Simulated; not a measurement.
# Calculated records

## A hypothetical structure for NaZn2Ga2

The structure is tetragonal, space group I4/mmm (No. 139). The conventional cell has a = 4.251 Å, b = 4.251 Å, c = 11.032 Å, α = 90.00°, β = 90.00°, γ = 90.00°. Nearest to Ga lie 1 Ga at 2.52 Å and 4 Zn at 2.60 Å and 4 Na at 3.26 Å. Nearest to Zn lie 4 Ga at 2.60 Å and 4 Zn at 3.01 Å and 4 Na at 3.48 Å. Nearest to Na lie 8 Ga at 3.26 Å and 8 Zn at 3.48 Å. Farther neighbours are not listed.

```yaml
method: DFT, PBE, plane-wave PAW, files of the set soft_1, scalar-relativistic, no spin, cell and ions relaxed at zero pressure; PAW set soft_1 (and 1 further level or step)
program: unnamed code
settings_of_one_run: cutoff 420 eV, 9×9×9 k-mesh, Fermi-Dirac occupations, smearing width 0.05 eV, PAW set soft 1
cost: 2 runs, 29 s in all on 4 threads of Intel Xeon Platinum 8375C at 2.90GHz (Ice Lake), shared host (the runs of this entry)
notes: Bands cross the Fermi level, so it is a metal or semimetal at this level. The electron count is odd, which forces that without spin polarisation or a larger cell.
space_group_relaxed: I4/mmm
conventional_cell: a = 4.251, b = 4.251, c = 11.032 Å; α = 90.0°, β = 90.0°, γ = 90.0°
volume_per_atom: 19.93 Å³ (guess 18.81)
```

NaZn2Ga2 relaxes to I4/mmm with a = 4.251, b = 4.251 and c = 11.032 Å. The guessed volume was 6 % too small.

[Logs are printed without paths, hosts, clocks, repeated set-up lines and the standing remarks that a program may print on its own settings, such as how far it seeks lower states.]

[Hosts, paths, dates, database ids (printed as entryN), source tags and the programs' standing remarks are cut or masked in the printed files.]
